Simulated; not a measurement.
# Offsets and T(E) for NaMgF3/KMgF3, part 6 of 6

Aim: the band alignment of NaMgF3/KMgF3 and what a thin layer of the second crystal passes. The lead is NaMgF3 perovskite(001) and the layer set into it KMgF3 perovskite(001), on a common net of side 3.93 Å (+0.0 % and -3.0 % against typed lattice constants near PBE's). Layer spacings come from each crystal relaxed along the normal on that net, and the joins take the mean spacing. The first steps treat the bulk crystals alone. r2SCAN has lattice constants of its own, so the true strain differs.

r2SCAN DFT, plane waves, PAW files (the session's first sound run).

So far. Step 14 (T(E) with relaxed joins, stack NaMgF3 10 / KMgF3 8 …): At the listed wavevectors the lead's channels close after -0.07 eV and open again at +7.08 eV (grid energies). At +7.28 eV, 0.2 eV over the upper of these grid energies, the mean transmission is 2.6e-5, and at -0.27 eV it is 0.49. In the worse lead the potential repeats within 19 meV, which the program lets pass. Step 15 (Band offsets on the relaxed joins): The valence offset is -0.20 eV.

The structure was built from a prototype and need not be the compound's stable phase.

### 16. A repeat with changed settings

This step: r2SCAN DFT, plane waves, PAW files; ballistic transmission by layer matching, the first crystal as both leads; changed: scf.occupations.method = "gaussian", scf.occupations.width = 0.01, kpoints.mp_grid.grid = [9, 9, 1].

System of this step: NaMgF3 (10) / KMgF3 (2). The cell holds 30 atoms: 18 F, 6 Mg, 5 Na and 1 K. Its edges and angles: a = 3.930 Å, b = 3.930 Å, c = 23.355 Å, α = 90.0°, β = 90.0°, γ = 90.0°. Regions: 0: NaMgF3, 25 atoms (15 F, 5 Mg and 5 Na); 1: KMgF3, 5 atoms (3 F, 1 Mg and 1 K). The structure's axis is c.

This run repeats an earlier one, its twin (the barrier run, NaMgF3 10 / KMgF3 2), with three settings changed (kpoints.mp_grid.grid, scf.occupations.method, scf.occupations.width; files written aside). It is meant to test whether the SCF mesh is converged and how much rests on the smearing. Where the input is shown as a difference, that is against the step before, not the twin.

input.yaml reads:

```yaml
crystal:
  lattice:
    - [3.93, 0.0, 0.0]
    - [0.0, 3.93, 0.0]
    - [0.0, 0.0, 23.355036487]
  atoms:
    - { symbol: F, position: [0.5, 0.0, 0.0] }
    - { symbol: F, position: [0.0, 0.5, 0.0] }
    - { symbol: Mg, position: [0.5, 0.5, 0.0] }
    - { symbol: F, position: [0.5, 0.5, 0.0828297225] }
    - { symbol: Na, position: [0.0, 0.0, 0.0828297225] }
    - { symbol: F, position: [0.5, 0.0, 0.165659445] }
    - { symbol: F, position: [0.0, 0.5, 0.165659445] }
    - { symbol: Mg, position: [0.5, 0.5, 0.165659445] }
    - { symbol: F, position: [0.5, 0.5, 0.2484891675] }
    - { symbol: Na, position: [0.0, 0.0, 0.2484891675] }
    - { symbol: F, position: [0.5, 0.0, 0.33131889] }
    - { symbol: F, position: [0.0, 0.5, 0.33131889] }
    - { symbol: Mg, position: [0.5, 0.5, 0.33131889] }
    - { symbol: F, position: [0.5, 0.5, 0.4141486125] }
    - { symbol: Na, position: [0.0, 0.0, 0.4141486125] }
    - { symbol: F, position: [0.5, 0.0, 0.496978335] }
    - { symbol: F, position: [0.0, 0.5, 0.496978335] }
    - { symbol: Mg, position: [0.5, 0.5, 0.496978335] }
    - { symbol: F, position: [0.5, 0.5, 0.5798080575] }
    - { symbol: Na, position: [0.0, 0.0, 0.5798080575] }
    - { symbol: F, position: [0.5, 0.0, 0.66263778] }
    - { symbol: F, position: [0.0, 0.5, 0.66263778] }
    - { symbol: Mg, position: [0.5, 0.5, 0.66263778] }
    - { symbol: F, position: [0.5, 0.5, 0.7454675025] }
    - { symbol: Na, position: [0.0, 0.0, 0.7454675025] }
    - { symbol: F, position: [0.5, 0.0, 0.8298080575] }
    - { symbol: F, position: [0.0, 0.5, 0.8298080575] }
    - { symbol: Mg, position: [0.5, 0.5, 0.8298080575] }
    - { symbol: F, position: [0.5, 0.5, 0.915659445] }
    - { symbol: K, position: [0.0, 0.0, 0.915659445] }
kpoints:
  mp_grid: { grid: [9, 9, 1] }
scf:
  occupations: { method: gaussian, width: 0.01 }
  max_iter: 120
hamiltonian:
  xc: r2scan
output:
  eigenvalues: true
  transmission:
    leads: [[10, 15]]
    kpoints: [[0.0, 0.0], [0.5, 0.5]]
    e_range: [-1.5, 9.0]
    de: 0.13
  write_potential: true
  write_density: true
  volumetric_format: npy
```

On the command line:

```console
$ dft run input.yaml --threads 4 --pin off --max-ram 20480MiB --backend cpu --events-out ev --progress --plain --runs-dir out
```

Numbers of over 12 decimals in the logs are rounded to 6 here.

The log of the run:

```text
[...]
Crystal: 30 atoms, lattice volume = 360.716 Å³
Basis set: ecut = 500 eV, 9117 PW (Γ), exchange–correlation on 120×120×720 points (64 copies of the dense FFT grid, shifted against one another)
Bands: 150, of which v1, the nominal top of the filled ones, is band 120 counted from 1 (119 counted from 0)
Symmetry: 8 space group operations
[...]
k-points: 15 of 81
[...]
SCF iter   1: F=—  HF=-35171.193537 eV  |F-HF|=—  |Δ(HF+E_count)|=         —  Δρ=8.88e-3  dr2=1.91e-1  dr2_τ=6.00e-1  ethr=1.77e-3  ⟨swp⟩=6.1  Hψ=9061  notcnv=0  defer=147
[...]
SCF iter   7: F=-35171.781107 eV  HF=-35171.781107 eV  |F-HF|=3.21e-8  |Δ(HF+E_count)|=   8.38e-8  Δρ=6.79e-6  dr2=9.85e-8  dr2_τ=1.35e-8  ethr=4.17e-11  ⟨swp⟩=13.5  Hψ=11458  notcnv=0
SCF 1 converged in 7 iterations: F = -35171.781107 eV  dr2 = 9.85e-8
[...]
transmission: 14 of 80 steps passed
transmission: 22 of 80 steps passed
[...]
transmission: 80 of 80 steps passed
SCF converged after 7 iterations
Free energy (F): -35171.781107 eV
[...]
Internal energy: -35171.781107 eV  (E = F + TS)
E sigma→0 (E₀):  -35171.781107 eV
Fermi energy:    4.921169 eV
[...]
--- Band table (eV; the first three rows and the last of 15) ---
  k-point 0: bands = [... 116 lower, 0.9264, 0.9590, 0.9830, 0.9830, 8.4638, 8.8583, 9.1879, 10.1104, ... 26 higher]
  k-point 1: bands = [... 116 lower, 0.9154, 0.9465, 0.9480, 0.9570, 8.6715, 9.0460, 9.3747, 10.2551, ... 26 higher]
  k-point 2: bands = [... 116 lower, 0.9510, 1.0176, 1.0196, 1.0224, 9.2457, 9.5726, 9.8953, 10.6702, ... 26 higher]
  k-point 14: bands = [... 116 lower, 1.3481, 1.3483, 1.3658, 1.3785, 12.6834, 12.7026, 12.8092, 12.8694, ... 26 higher]
--- Transmission ---
  basis      : 161 plane waves across, 40 finite elements along
  points     : 2, as listed
[...]
channels       : 0.000000e0 a spin
[...]
slowest decay  : 0.5541 /Å at (0.0000, 0.0000)
  junction   : crystal 0 to crystal 0, 9.40 to 28.89 Å
    transmission   : 0.000000e0 a spin
[...]
```

The job ended after 73 s (4 threads of Arm Neoverse V1, shared host; peak memory 2.4 GiB; 4.7 min of CPU time).

Numbers from this step:

```yaml
free_energy: -35171.7811 eV
fermi_energy: 4.921 eV
potential_step_in_the_lower_lead: 4.2 meV
```

One spin. Transmission, mean over the listed wavevectors against energy, zero at the Fermi level:

| energy (eV) | transmission, mean over the listed wavevectors |
| --- | --- |
| -1.50 | 0 |
| -1.11 | 0 |
| -0.72 | 0 |
| -0.46 | 0 |
| -0.07 | 0 |
| 0.06 | 0 |
| 0.32 | 0 |
| 0.71 | 0 |
| 0.97 | 0 |
| 1.36 | 0 |
| 1.75 | 0 |
| 2.14 | 0 |
| 2.40 | 0 |
| 2.79 | 0 |
| 3.18 | 0 |
| 3.57 | 0.0345 |
| 3.83 | 0.0899 |
| 4.22 | 0.145 |
| 4.61 | 0.186 |
| 5.00 | 0.218 |
| 5.26 | 0.237 |
| 5.65 | 0.260 |
| 5.91 | 0.268 |
| 6.04 | 0.268 |
| 6.43 | 0.180 |
| 6.69 | 0 |
| 7.08 | 0.454 |
| 7.47 | 0.257 |
| 7.86 | 0.0619 |
| 8.12 | 0.214 |
| 8.51 | 0.286 |
| 8.90 | 0.830 |

At the Fermi level the transmission is 0. At the computed energies it stays below 0.01 from -1.50 to 3.44 eV, and perhaps beyond the range computed.

### 17. Results

| Item | Value |
| --- | --- |
| valence-band offset (barrier less lead) | -0.0263 eV |
| conduction-band offset (barrier less lead) | 1.43 eV |
| valence-band offset, relaxed joins | -0.203 eV |
| conduction-band offset, relaxed joins | 1.25 eV |

On joins as laid the valence offset is -0.03 eV and the conduction offset +1.43 eV. One of the offsets is close to zero. Relaxing the joins moves the cell's gap from 7.10 to 7.11 eV. The offsets join the lowest edges, whatever their valley, so carriers of one wavevector can meet a higher barrier. On relaxed joins the offsets are -0.20 and +1.25 eV, of the same type. r2SCAN still narrows gaps, if less than LDA and GGA do, and that error enters the offsets. The transmission is the mean over the listed wavevectors alone, without spin-orbit coupling.

[Logs are printed without paths, hosts, clocks, repeated set-up lines and the standing remarks that a program may print on its own settings, such as how far it seeks lower states.]

[Hosts, paths, dates, database ids (printed as entryN), source tags and the programs' standing remarks are cut or masked in the printed files.]
